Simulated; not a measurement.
# The W2NS2 MXene monolayer under a gate, part 2 of 2

How does the W2NS2 MXene monolayer take up charge from its gate?

Plane-wave DFT, PBEsol-D3(BJ), built-in PAW (the session's first sound run).

So far. Step 10 (Gated layer, added electrons 6×10¹³ per cm²): Against the uncharged case this takes +3.26 V.

**11. The series together (continued)**

Work function of the face away from the gate. Work function of the far face against added electrons:

| added electrons (1e13 /cm²) | work function of the far face (eV) |
| --- | --- |
| -11.00 | 5.01 |
| -7.00 | 5.00 |
| -4.00 | 5.00 |
| -2.00 | 5.00 |
| -1.00 | 5.00 |
| 0.00 | 5.00 |
| 2.00 | 5.00 |
| 6.00 | 5.00 |

By hand: 10¹³ electrons per cm² are 0.001 e/Å², which by Gauss's law end a field of 0.181 V/Å. At 11×10¹³ holes per cm² the field towards a gate is 1.990 V/Å, which over the 4 Å from the outer atoms would drop 7.96 V; the run needs 6.15 V.

**12. Varying the input**

This step: plane-wave DFT, PBEsol-D3(BJ), built-in PAW, but for the change named below.

A run with a changed input: it repeats the earlier run at -1 × 10¹³ added electrons per cm² with hamiltonian.dispersion from d3bj to d3bjatm, scf.mixing.algorithm to anderson, scf.mixing.beta to 0.9 and scf.mixing.ndim to 2.

File input.yaml:

```yaml
crystal:
  lattice:
    - [2.9508915175, 0.0, 0.0]
    - [-1.4754457587, 2.555547018, 0.0]
    - [0.0, 0.0, 42.1411971237]
  atoms:
    - { symbol: S, position: [0.3333333333, 0.6666666667, 0.4271354691] }
    - { symbol: W, position: [0.6666666667, 0.3333333333, 0.4666189384] }
    - { symbol: "N", position: [0.0, 0.0, 0.5] }
    - { symbol: W, position: [0.3333333333, 0.6666666667, 0.5333810616] }
    - { symbol: S, position: [0.6666666667, 0.3333333333, 0.5728645309] }
  periodic: [true, true, false]
  symmetry: { detect: true }
total_charge: 0.007541
kpoints:
  mp_grid: { grid: [42, 42, 1] }
  band_path:
    path: [[0, 0, 0], [0.5, 0, 0], [0.33333333, 0.33333333, 0], [0, 0, 0]]
    npoints: 16
hamiltonian:
  xc: pbesol
  dispersion: d3bjatm
scf:
  occupations: { method: fermi_dirac, width: 0.05 }
  convergence: { dr2_threshold: 1.0e-10 }
  mixing: { algorithm: anderson, beta: 0.9, ndim: 2 }
output:
  forces: true
  eigenvalues: true
  write_potential: true
  write_density: true
  volumetric_format: npy
external_charges:
  - { charge: 0, barrier: 10, axis: 3, height: 26.641, sigma: 0.25 }
  - { charge: -0.007541, axis: 3, height: 28.141, sigma: 0.33 }
```

Started as:

```
dft run input.yaml --threads 4 --pin off --max-ram 12288MiB --backend cpu --events-out ev --progress --plain --runs-dir out
```

Elapsed: 1.9 min, on 4 threads of Arm Neoverse V1, shared host; peak memory 1.4 GiB; 7.3 min of CPU time.

This step gave:

```
energy at zero smearing                                                             : -22664.5491 eV
potential beyond the upper barrier and gate, less the barrier, from the Fermi level : 5.319 eV
```

The electronic bands at the labelled points (eV, zero at the Fermi level):

| point | band 19 | band 20 | band 21 | band 22 | band 23 | band 24 | band 25 | band 26 |
| --- | --- | --- | --- | --- | --- | --- | --- | --- |
| Γ | -2.42 | -0.63 | -0.61 | -0.61 | -0.56 | -0.56 | 0.26 | 0.26 |
| halfway | -2.55 | -2.47 | -1.90 | -1.33 | -0.10 | 0.36 | 1.04 | 1.80 |
| M | -3.25 | -2.90 | -2.04 | -1.82 | 2.29 | 2.86 | 3.03 | 3.08 |
| halfway | -3.86 | -3.59 | -1.70 | -0.63 | 1.34 | 1.80 | 2.35 | 2.50 |
| K | -4.25 | -4.24 | -0.25 | 0.31 | 0.31 | 0.82 | 1.85 | 1.85 |
| halfway | -3.02 | -2.98 | -1.37 | -1.28 | -0.23 | 0.47 | 1.65 | 2.17 |
| Γ | -2.42 | -0.63 | -0.61 | -0.61 | -0.56 | -0.56 | 0.26 | 0.26 |

Force by atom:

| atom | x (eV/Å) | y (eV/Å) | z (eV/Å) | size |
| --- | --- | --- | --- | --- |
| S1 | 0.0000 | 0.0000 | 0.0237 | 0.0237 |
| W2 | 0.0000 | 0.0000 | -0.0030 | 0.0030 |
| N3 | 0.0000 | 0.0000 | 0.0018 | 0.0018 |
| W4 | 0.0000 | 0.0000 | -0.0167 | 0.0167 |
| S5 | 0.0000 | 0.0000 | -0.0934 | 0.0934 |

| quantity | this run | earlier run | difference |
| --- | --- | --- | --- |
| potential beyond the upper barrier and gate, less the barrier, from the Fermi level (eV) | 5.319 | 5.319 | 0 |

Nothing in the table moves by 0.01 in its unit. The run took 18 SCF cycles against 11.

Of the bands kept, 3 cross the Fermi level on this path.

**13. A changed input**

This step: plane-wave DFT, PBEsol-D3(BJ), built-in PAW.

An input spoilt on purpose, to show how the run answers: it repeats the earlier run at -1 × 10¹³ added electrons per cm² with crystal.atoms[0].spin to 2.0, and scf.max_iter set to 75.

Edit input.yaml of step 12 so:

```diff
@@ -6,3 +6,3 @@
   atoms:
-    - { symbol: S, position: [0.3333333333, 0.6666666667, 0.4271354691] }
+    - { symbol: S, position: [0.3333333333, 0.6666666667, 0.4271354691], spin: 2.0 }
     - { symbol: W, position: [0.6666666667, 0.3333333333, 0.4666189384] }
@@ -21,3 +21,3 @@
   xc: pbesol
-  dispersion: d3bjatm
+  dispersion: d3bj
 scf:
@@ -25,3 +25,3 @@
   convergence: { dr2_threshold: 1.0e-10 }
-  mixing: { algorithm: anderson, beta: 0.9, ndim: 2 }
+  max_iter: 75
 output:
```

Run time: 0.04 s. Hardware: 4 threads; peak memory 0.034 GiB.

The program refused the input before any cycle.

The program's message: “Error: inconsistent input (magnetization.spin_polarized): false but per-atom `spin:`, `per_species`, `initial_magnetization`, `magnetic_field`, or `spin_locking` is set”

The fault put into the input: a moment without spin polarisation.

**14. Outcome**

```json
{
  "gap with uncharged gates": "none",
  "gate voltage at 11×10¹³ holes per cm²": "-6.15 V",
  "gate voltage at 6×10¹³ electrons per cm²": "+3.26 V",
  "total capacitance near 9×10¹³ holes per cm²": "2.84 µF/cm²"
}
```

What this shows: Putting 11×10¹³ holes per cm² on the layer takes -6.15 V on the gate; how far the Fermi level moves against the bands is taken for single layers without spin and with an even electron count alone. Plates 4 Å apart would give 2.21 µF/cm² in vacuum; the computed total runs from 2.8 to 2.96 µF/cm². A value over that of the plates means that the screening charge has its centre outside the outer atoms; a low density of states works the other way. Few carriers sample few k-points, so the slopes at the lowest densities depend on the mesh and on the temperature. The gates are charged sheets behind model barriers, not atoms. The first relaxation ran with spin and lost its moment, and the later runs have none; other magnetic states were not tried. Spin-orbit coupling is left out, which matters for the bands of elements this heavy. The MXene's terminations sit over the metal atoms of its far layer; the site over carbon or nitrogen, which some compounds prefer, was not run. With this functional, D3(BJ) tends to leave the relaxed cell short of measured lattice constants, by some per cent.

[Logs are printed without paths, hosts, clocks, repeated set-up lines and the standing remarks that a program may print on its own settings, such as how far it seeks lower states.]

[Hosts, paths, dates, database ids (printed as entryN), source tags and the programs' standing remarks are cut or masked in the printed files.]

[Maps of the electrostatic potential energy from the program leave out the sawtooth potential of an applied field or a dipole correction, so their vacuum need not be flat; planar profiles and work functions include it.]
